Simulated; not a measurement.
**Ta wire along [111], 4 atoms a period: bands by functional and under strain**

Aim: is the Ta wire along [111], 4 atoms a period a metal or a semiconductor?

Calculated with an electronic-structure code; DFT PBE, plane waves, PAW; relaxation of a wire's period, in the first sound run; inputs show where later runs differ.

Report form: the programs' logs are mostly left out.

## Step 1: Starting point

The cell holds 4 atoms: 4 Ta. Its edges and angles: a = 9.148 Å, b = 10.866 Å, c = 2.875 Å, α = 90.0°, β = 90.0°, γ = 90.0°. Vacuum lies along a and b. The structure's axis is c.

Structure file:

```cif
data_structure
_symmetry_space_group_name_H-M 'P 1'
_symmetry_Int_Tables_number 1
_cell_length_a 9.1480
_cell_length_b 10.8660
_cell_length_c 2.8752
_cell_angle_alpha 90.000
_cell_angle_beta 90.000
_cell_angle_gamma 90.000
_cell_volume 285.80
loop_
_atom_site_label
_atom_site_type_symbol
_atom_site_fract_x
_atom_site_fract_y
_atom_site_fract_z
_atom_site_occupancy
Ta1 Ta 0.37167 0.43764 0.00000 1
Ta2 Ta 0.37167 0.68711 0.33333 1
Ta3 Ta 0.62829 0.31290 0.33333 1
Ta4 Ta 0.62829 0.56238 0.66667 1
```

## Step 2: Relaxing the period

Band widths follow the bond lengths, so the wire is relaxed first. The atoms and the third cell vector are free; the box across stays fixed as vacuum. A Fermi-Dirac smearing is set since the result may be a metal. The pressure printed is a third of the stress's trace over the whole box, vacuum included; only the stress along the axis is relaxed.

Input file input.yaml:

```yaml
crystal:
  lattice:
    - [9.148, 0.0, 0.0]
    - [0.0, 10.866, 0.0]
    - [0.0, 0.0, 2.8752043406]
  atoms:
    - { symbol: Ta, position: [0.371665938, 0.437638903, 0.0] }
    - { symbol: Ta, position: [0.371665938, 0.687111446, 0.333333333] }
    - { symbol: Ta, position: [0.628289737, 0.312902632, 0.333333333] }
    - { symbol: Ta, position: [0.628289737, 0.562375175, 0.666666667] }
kpoints:
  mp_grid: { grid: [1, 1, 28] }
scf:
  occupations: { method: fermi_dirac, width: 0.05 }
hamiltonian:
  xc: pbe
relax:
  cell: { fix: [a, b, alpha, beta, gamma] }
  max_steps: 60
```

The run is started by

```console
> dft run input.yaml --threads 8 --pin off --max-ram 16384MiB --backend cpu --events-out ev --progress --plain --runs-dir out
```

Elapsed: 18 s, on 8 threads of Intel Xeon 6975P-C (Granite Rapids), shared host; peak memory 0.91 GiB.

The steps of the relaxation (22 of 24):

```csv
step,energy less that of the first step (eV),largest force component (eV/Å),pressure (GPa),volume (Å³)
1,0.0000,2.1332,-6.05,285.80
2,-1.0667,1.1064,0.22,277.53
3,-1.2171,0.3454,-0.26,274.02
4,-1.2668,0.1520,-0.51,271.03
5,-1.3044,0.1308,-0.16,267.74
6,-1.3278,0.1243,-0.24,266.88
8,-1.3805,0.2301,-0.47,264.95
9,-1.4519,0.5801,-0.86,263.76
10,-1.7033,0.4734,0.67,263.54
11,-1.8052,0.6179,-0.31,267.93
12,-1.7699,1.5025,1.26,275.23
13,-2.0025,0.2099,0.60,274.49
14,-2.1052,0.2028,0.10,281.64
15,-2.1793,0.2403,0.42,292.05
16,-2.2061,0.4055,-0.24,299.82
17,-2.2280,0.2387,-0.29,307.65
19,-2.2358,0.1276,-0.10,308.84
20,-2.2248,0.6830,0.63,315.81
21,-2.2467,0.2670,-0.09,312.21
22,-2.2508,0.1392,0.00,315.78
23,-2.2537,0.0040,-0.09,314.27
24*,-2.2583,0.0049,-0.07,314.27
```

Relaxation steps marked * repeat the geometry before them on a plane-wave basis chosen anew for their cell, so energy and pressure can jump there. Other such steps can lie between the rows shown. Relaxation steps 12, 18, 20 were tried and not accepted.

Forces are held to the 2 operations that the run works with; a distortion that breaks them can't arise in this run.

```csv
cell as run,before,after,change
c (Å),2.875,3.162,+10.0 %
```

The atoms that moved most (Å, along periodic axes as changes of fractional coordinates times the final cell, across vacuum about the mean position):

```csv
atom,dx,dy,dz,length
Ta3,-1.194,0.533,0.000,1.308
Ta2,1.194,-0.533,0.000,1.308
Ta1,-0.328,0.697,-0.527,0.934
Ta4,0.328,-0.697,0.527,0.934
```

The relaxed structure:

```xyz
4
Lattice="9.1480 0.0000 0.0000 0.0000 10.8660 0.0000 0.0000 0.0000 3.1616" Properties=species:S:1:pos:R:3
Ta    3.0715    5.4528   -0.5268
Ta    4.5939    6.9328    1.0538
Ta    4.5537    3.9332    1.0540
Ta    6.0761    5.4132    2.6345
```

Numbers from this step:

| Property | Result |
| --- | --- |
| energy at zero smearing | -39721.1916 eV |
| cell length along the wire | 3.162 Å |

The cell's length comes to 3.162 Å with spin left out. 2 contacts a cell pass between under 1.1 and over 1.27 times the sum of covalent radii, so the wire has rearranged from the shape that names it.

## Step 3: The perfect wire

This step: DFT PBE, plane waves, PAW; channels and complex bands of a perfect wire.

At the relaxed period the Bloch states of the perfect wire are found at each energy: those that move forward count the open channels, and those that decay describe how a disturbance dies away inside the wire itself. An energy step of 0.035 eV is under the 0.039 eV that the program asks for its thermal average at 300 K.

Input file input.yaml:

```yaml
crystal:
  lattice:
    - [9.148, 0.0, 0.0]
    - [0.0, 10.866, 0.0]
    - [0.0, 0.0, 3.1615856661]
  atoms:
    - { symbol: Ta, position: [0.335758923, 0.501822649, 0.833367679] }
    - { symbol: Ta, position: [0.502170894, 0.638029215, 0.333302162] }
    - { symbol: Ta, position: [0.497784781, 0.361970785, 0.333364504] }
    - { symbol: Ta, position: [0.664196752, 0.498177351, 0.833298988] }
kpoints:
  mp_grid: { grid: [1, 1, 26] }
  band_path: { path: ["Γ", Z], npoints: 50 }
scf:
  occupations: { method: fermi_dirac, width: 0.05 }
hamiltonian:
  xc: pbe
output:
  transmission:
    e_range: [-2, 2]
    de: 0.035
    kmesh: [1, 1]
    reduced_basis: true
    leads: [[0, 0]]
  dos: { e_range: [-5, 4] }
  write_potential: true
  write_density: true
  volumetric_format: npy
  elf: true
```

Run time: 38 s. Hardware: 8 threads; peak memory 2.2 GiB; 4 min of CPU time.

This step gave:

| Item | Value |
| --- | --- |
| energy at zero smearing | -39721.1909 eV |
| channels at the energy nearest the Fermi level, one spin | 3 |
| conductance of the lead as this run defines it | 3.163 G₀ |
| band gap | 0 eV |

Open channels of the lead, one spin against energy, zero at the Fermi level:

```csv
energy (eV),"open channels of the lead, one spin"
-2.000,3
-1.790,7
-1.615,7
-1.405,7
-1.195,7
-0.985,4
-0.810,4
-0.600,4
-0.390,5
-0.215,2
-0.005,3
0.205,5
0.415,5
0.590,5
0.800,4
1.010,7
1.185,6
1.395,6
1.605,6
1.815,6
```

The slowest values at each energy, most degenerate partners merged, listed up to 1.5 1/Å. Im kz of the slowest decaying states against energy, zero at the Fermi level:

```csv
energy (eV),decay 1 (Å⁻¹),decay 2 (Å⁻¹),decay 3 (Å⁻¹),decay 4 (Å⁻¹)
-2.000,0.0940,0.0985,0.317,0.319
-1.790,0.256,0.257,0.260,0.527
-1.615,0.142,0.152,0.161,0.529
-1.405,0.131,0.139,0.527,0.638
-1.195,0.175,0.180,0.522,0.583
-0.985,0.0260,0.0679,0.109,0.188
-0.810,0.0815,0.146,0.183,0.189
-0.600,0.0681,0.180,0.187,0.198
-0.390,0.161,0.170,0.224,0.254
-0.215,0.0788,0.0865,0.0979,0.133
-0.005,0.0684,0.0987,0.143,0.168
0.205,0.0857,0.173,0.211,0.222
0.415,0.114,0.195,0.196,0.232
0.590,0.0887,0.107,0.159,0.202
0.800,0.0292,0.0606,0.0658,0.0691
1.010,0.118,0.129,0.185,0.188
1.185,0.152,0.157,0.163,0.188
1.395,0.176,0.179,0.179,0.202
1.605,0.148,0.184,0.193,0.197
1.815,0.0948,0.130,0.189,0.198
```

The electronic bands at the labelled points (eV, zero at the Fermi level):

```csv
point,band 23,band 24,band 25,band 26,band 27,band 28,band 29,band 30
Γ,-1.07,-0.99,-0.44,-0.27,-0.20,0.62,0.84,0.84
halfway,-1.82,-1.82,-1.24,0.01,0.29,0.39,0.87,1.02
Z,-1.38,-1.38,-0.59,-0.58,0.73,0.79,1.65,1.66
```

ELF in the ca plane at fractional y = 0.498, with atoms of Ta within 0.2 Å of it. It is the smooth field of the valence electrons, not physical close to the nuclei.

Values, 24 rows by 16 columns, each cell a mean:
```
0.04 0.05 0.05 0.06 0.06 0.06 0.06 0.06 0.06 0.05 0.05 0.04 0.04 0.04 0.04 0.04
0.07 0.08 0.10 0.12 0.13 0.14 0.13 0.13 0.11 0.09 0.08 0.07 0.06 0.06 0.06 0.06
0.08 0.11 0.14 0.18 0.21 0.23 0.23 0.20 0.17 0.13 0.10 0.08 0.06 0.06 0.06 0.07
0.07 0.10 0.15 0.21 0.27 0.30 0.29 0.25 0.19 0.13 0.09 0.07 0.05 0.05 0.05 0.06
0.09 0.10 0.13 0.19 0.27 0.33 0.31 0.24 0.17 0.11 0.09 0.09 0.09 0.10 0.10 0.09
0.32 0.19 0.13 0.15 0.24 0.31 0.30 0.21 0.14 0.14 0.23 0.36 0.46 0.49 0.49 0.43
0.68 0.48 0.21 0.14 0.21 0.31 0.28 0.18 0.14 0.29 0.57 0.71 0.69 0.62 0.64 0.70
0.72 0.62 0.30 0.15 0.24 0.37 0.33 0.19 0.16 0.41 0.68 0.68 0.41 0.15 0.21 0.52
0.69 0.53 0.26 0.21 0.36 0.49 0.46 0.30 0.19 0.34 0.61 0.68 0.52 0.34 0.39 0.59
0.44 0.29 0.25 0.36 0.49 0.56 0.55 0.45 0.31 0.25 0.34 0.49 0.58 0.60 0.59 0.56
0.26 0.33 0.42 0.48 0.49 0.48 0.49 0.49 0.47 0.40 0.30 0.24 0.22 0.22 0.22 0.22
0.48 0.53 0.53 0.48 0.41 0.37 0.38 0.43 0.50 0.53 0.52 0.46 0.39 0.34 0.35 0.41
0.37 0.45 0.50 0.49 0.45 0.42 0.42 0.46 0.49 0.49 0.43 0.34 0.27 0.23 0.24 0.29
0.28 0.25 0.32 0.44 0.51 0.54 0.54 0.49 0.40 0.29 0.25 0.30 0.37 0.40 0.40 0.35
0.62 0.42 0.24 0.27 0.43 0.54 0.52 0.38 0.23 0.28 0.49 0.65 0.64 0.58 0.60 0.66
0.71 0.60 0.30 0.17 0.29 0.42 0.39 0.23 0.18 0.40 0.66 0.67 0.39 0.13 0.19 0.50
0.73 0.58 0.27 0.14 0.21 0.33 0.30 0.18 0.15 0.37 0.66 0.72 0.58 0.40 0.45 0.64
0.52 0.32 0.16 0.14 0.22 0.31 0.29 0.19 0.13 0.19 0.39 0.57 0.65 0.66 0.66 0.63
0.15 0.11 0.12 0.17 0.26 0.33 0.31 0.23 0.15 0.12 0.12 0.17 0.22 0.24 0.24 0.20
0.07 0.10 0.14 0.21 0.28 0.32 0.31 0.25 0.18 0.12 0.09 0.07 0.06 0.05 0.05 0.06
0.08 0.11 0.15 0.20 0.24 0.27 0.26 0.23 0.18 0.14 0.10 0.07 0.06 0.05 0.05 0.06
0.08 0.10 0.12 0.15 0.17 0.18 0.18 0.16 0.14 0.11 0.09 0.07 0.06 0.06 0.06 0.07
0.06 0.06 0.07 0.08 0.09 0.09 0.09 0.09 0.08 0.07 0.06 0.05 0.05 0.05 0.05 0.05
0.04 0.04 0.04 0.05 0.05 0.05 0.05 0.05 0.04 0.04 0.04 0.04 0.03 0.03 0.03 0.03
```
Columns run along c (3.2 Å), rows up along a (9.1 Å). Atoms in or near the plane, at fractional coordinates: Ta at (0.83, 0.34), Ta at (0.83, 0.66).

Electrostatic potential energy in the ca plane at fractional y = 0.498, with atoms of Ta within 0.2 Å of it. With pseudopotentials it is smooth inside the atoms' cores, unlike the true potential.

Ten even steps from '_' (-73 eV) to '@' (5 eV), each cell a mean:
```
@@@@@@@@@@@@@@@@@@@@@@@@@@@@@@@@
@@@@@@@@@@@@@@@@@@@@@@@@@@@@@@@@
@@@@@@@@@@@@@@@@@@@@@@@@@@@@@@@@
@@@@@@@@@@@@@@@@@@@@@@@@@@@@@@@@
@@@@@@@@@@@@@@@@@@@@@@%%%%%%%%%%
##%%%%@@@@@@@@@@@@%%%%##********
++**##%%@@@@@@@@%%##**==--::::--
--++##%%@@@@@@@@%%**==::________
--++##%%@@@@@@@@%%**++::______..
**##%%@@@@@@@@@@@@%%##++======++
%%@@@@@@@@@@@@@@@@@@%%%%%%####%%
@@@@@@@@@@@@@@@@@@@@@@@@@@@@@@@@
@@@@@@@@@@@@@@@@@@@@@@@@%%%%%%@@
##%%%%@@@@@@@@@@@@%%%%##********
==**##%%@@@@@@@@%%##++==::....--
::++##%%@@@@@@@@%%**==..________
--++##%%@@@@@@@@%%**++--..____..
**##%%@@@@@@@@@@%%%%##**++====++
%%%%@@@@@@@@@@@@@@@@%%%%######%%
@@@@@@@@@@@@@@@@@@@@@@@@@@@@@@@@
@@@@@@@@@@@@@@@@@@@@@@@@@@@@@@@@
@@@@@@@@@@@@@@@@@@@@@@@@@@@@@@@@
@@@@@@@@@@@@@@@@@@@@@@@@@@@@@@@@
@@@@@@@@@@@@@@@@@@@@@@@@@@@@@@@@
```
Columns run along c (3.2 Å; values clipped at the 3rd and 97th percentile), rows up along a (9.1 Å). Atoms in or near the plane, at fractional coordinates: Ta at (0.83, 0.34), Ta at (0.83, 0.66).

Valence density in the ca plane at fractional y = 0.498, with atoms of Ta within 0.2 Å of it. It is the smooth field of the valence electrons, not physical close to the nuclei.

Ten even steps from '0' (0.0 e/Å³) to '9' (4.5 e/Å³), each cell a mean:
```
0000000000000000
0000000000000000
0000000000000000
0000000000000000
0000000000000000
1000000000012222
5200000001357887
8410000002599889
7310000012589999
3110000001235654
1000000000011111
0000000000000000
0000000000000000
1100000000112332
5210000001368887
8410000012599889
7310000001489999
2100000000134554
0000000000000000
0000000000000000
0000000000000000
0000000000000000
0000000000000000
0000000000000000
```
Columns run along c (3.2 Å), rows up along a (9.1 Å). Atoms in or near the plane, at fractional coordinates: Ta at (0.83, 0.34), Ta at (0.83, 0.66).

By hand: the program gives 2.4652 × 10^14 S/m² over the cell's cross-section of 99.40 Å² = 9.940 × 10^-19 m², so one cell conducts 2.450 × 10^-4 S. Divided by G0 = 2e²/h = 7.748 × 10^-5 S this is 3.16 G0, a resistance of 4.08 kΩ.

At the computed energy nearest the Fermi level there are 3 channels a spin, and the thermal average gives 3.16 G₀.

## Step 4: Another level of theory, level LDA, cutoff 420 eV

This step: DFT LDA, plane waves, PAW; bands of a perfect wire at the PBE geometry.

The atoms stay at the PBE geometry and the functional changes. At fixed atoms LDA and the gradient-corrected functionals usually give like bands; this run checks that. Against the first PBE run of this kind, the mesh along the wire has 19 points against 26.

input.yaml, the sections that differ from step 3:

```yaml
kpoints:
  mp_grid: { grid: [1, 1, 19] }
  band_path: { path: ["Γ", Z], npoints: 50 }
hamiltonian:
  xc: lda
# crystal, scf: as in step 3
# output: removed
```

It took 1.5 s on 8 threads; peak memory 0.85 GiB.

This step gave:

```
energy at zero smearing : -38721.5957 eV
```

Electronic bands along the path, in eV, zero at the Fermi level:

```csv
point,band 23,band 24,band 25,band 26,band 27,band 28,band 29,band 30
Γ,-1.05,-0.97,-0.47,-0.29,-0.20,0.62,0.80,0.81
halfway,-1.81,-1.81,-1.24,0.01,0.28,0.37,0.92,1.01
Z,-1.36,-1.36,-0.56,-0.55,0.78,0.84,1.60,1.61
```

Bands cross the Fermi level, as under PBE at the relaxed period.

## Step 5: Levels at the same atoms, level PBEsol, cutoff 420 eV

This step: DFT PBEsol, plane waves, PAW; bands of a perfect wire at the PBE geometry.

input.yaml: that of step 4 with these lines changed.

```diff
@@ -16,2 +16,2 @@
 hamiltonian:
-  xc: lda
+  xc: pbesol
```

Run time: 1.5 s. Hardware: 8 threads; peak memory 0.86 GiB.

The electronic bands at the labelled points (eV, zero at the Fermi level):

```csv
point,band 23,band 24,band 25,band 26,band 27,band 28,band 29,band 30
Γ,-1.07,-0.99,-0.45,-0.28,-0.20,0.64,0.83,0.84
halfway,-1.82,-1.82,-1.24,0.01,0.29,0.38,0.88,1.02
Z,-1.38,-1.38,-0.59,-0.58,0.73,0.79,1.63,1.64
```

Bands cross the Fermi level, as under PBE at the relaxed period.

## Step 6: Another level of theory, level r2SCAN, cutoff 500 eV

This step: DFT r2SCAN, plane waves, PAW; bands of a perfect wire at the PBE geometry.

The atoms stay at the PBE geometry and the functional changes. r2SCAN also reads the kinetic-energy density; it often gives larger moments and wider gaps than PBE, at a higher cost. Against the first PBE run of this kind, the cutoff is 500 eV against 420 and the mesh along the wire has 19 points against 26.

input.yaml: that of step 5 with these lines changed.

```diff
@@ -16,2 +16,2 @@
 hamiltonian:
-  xc: pbesol
+  xc: r2scan
```

Wall time 3.3 s (8 threads); peak memory 1.5 GiB.

Bands cross the Fermi level, as under PBE at the relaxed period.

## Step 7: Two-component spinors

This step: DFT PBE, plane waves, fully relativistic PAW; bands of a perfect wire with spin-orbit coupling.

Spin-orbit coupling mixes the spins and splits bands that cross or touch without it, so it can open or close channels. Fully relativistic datasets take the place of the scalar ones. Against the first PBE run of this kind, the mesh along the wire has 16 points against 26.

input.yaml: that of step 6 with these lines changed.

```diff
@@ -11,3 +11,3 @@
 kpoints:
-  mp_grid: { grid: [1, 1, 19] }
+  mp_grid: { grid: [1, 1, 16] }
   band_path: { path: ["Γ", Z], npoints: 50 }
@@ -16,2 +16,6 @@
 hamiltonian:
-  xc: r2scan
+  xc: pbe
+  pseudopotentials: { kind: paw_fr }
+magnetization:
+  noncollinear: true
+  spin_orbit: true
```

Wall time 13 s (8 threads); peak memory 2.5 GiB.

Numbers from this step:

* energy at zero smearing: -39811.3399 eV

The electronic bands at the labelled points (eV, zero at the Fermi level):

```csv
point,band 49,band 50,band 51,band 52,band 53,band 54,band 55,band 56
Γ,-0.48,-0.48,-0.26,-0.26,-0.15,-0.15,0.57,0.57
halfway,-1.22,-1.22,0.00,0.00,0.28,0.28,0.37,0.37
Z,-0.61,-0.61,-0.59,-0.59,0.67,0.67,0.73,0.73
```

Bands cross the Fermi level, as under PBE at the relaxed period, with no moment.

## Step 8: Strain along the wire, period over the relaxed period 0.94, k-mesh 1×1×21

This step: DFT PBE, plane waves, PAW; relaxation at a fixed period.

The period is set to 0.94 times the relaxed one and the atoms relax within it: strain changes bond lengths and angles, which shifts the bands against each other. Against the first PBE run of this kind, the mesh along the wire has 21 points against 26.

The cell differs from the one that the last finished run ended in (c 3.162 → 2.972 Å).

input.yaml: that of step 7 with these lines changed.

```diff
@@ -4,3 +4,3 @@
     - [0.0, 10.866, 0.0]
-    - [0.0, 0.0, 3.1615856661]
+    - [0.0, 0.0, 2.9718905262]
   atoms:
@@ -11,3 +11,3 @@
 kpoints:
-  mp_grid: { grid: [1, 1, 16] }
+  mp_grid: { grid: [1, 1, 21] }
   band_path: { path: ["Γ", Z], npoints: 50 }
@@ -17,5 +17,6 @@
   xc: pbe
-  pseudopotentials: { kind: paw_fr }
-magnetization:
-  noncollinear: true
-  spin_orbit: true
+relax:
+  max_steps: 40
+  f_tol: 0.02
+output:
+  stress: true
```

Run time: 4.6 s. Hardware: 8 threads; peak memory 0.85 GiB.

Relaxation path:

```csv
step,energy less that of the first step (eV),largest force component (eV/Å)
1,0.0000,1.6637
2,-0.0441,1.2247
3,-0.1869,0.6993
4,-0.1904,0.5744
5,-0.2185,0.0236
6,-0.2185,0.0254
7,-0.2184,0.0332
8,-0.2186,0.0019
```

Relaxation step 7 was tried and not accepted.

Forces are held to the 2 operations that the run works with; a distortion that breaks them can't arise in this run.

The atoms that moved most (Å):

```csv
atom,dx,dy,dz,length
Ta1,-0.072,-0.002,0.000,0.072
Ta4,0.072,0.002,0.000,0.072
Ta2,-0.002,0.070,0.000,0.070
Ta3,0.002,-0.070,0.000,0.070
```

The relaxed structure:

```
Ta
1.0
     9.14800    0.00000    0.00000
     0.00000   10.86600    0.00000
     0.00000    0.00000    2.97189
Ta
4
Direct
  0.32789 0.50164 0.83324
  0.50195 0.64450 0.33346
  0.49801 0.35550 0.33321
  0.67207 0.49836 0.83343
```

Numbers from this step:

```
energy at zero smearing : -39721.1250 eV
```

[end of part 1 of 2]

[Logs are printed without paths, hosts, clocks, repeated set-up lines and the standing remarks that a program may print on its own settings, such as how far it seeks lower states.]

[Hosts, paths, dates, database ids (printed as entryN), source tags and the programs' standing remarks are cut or masked in the printed files.]
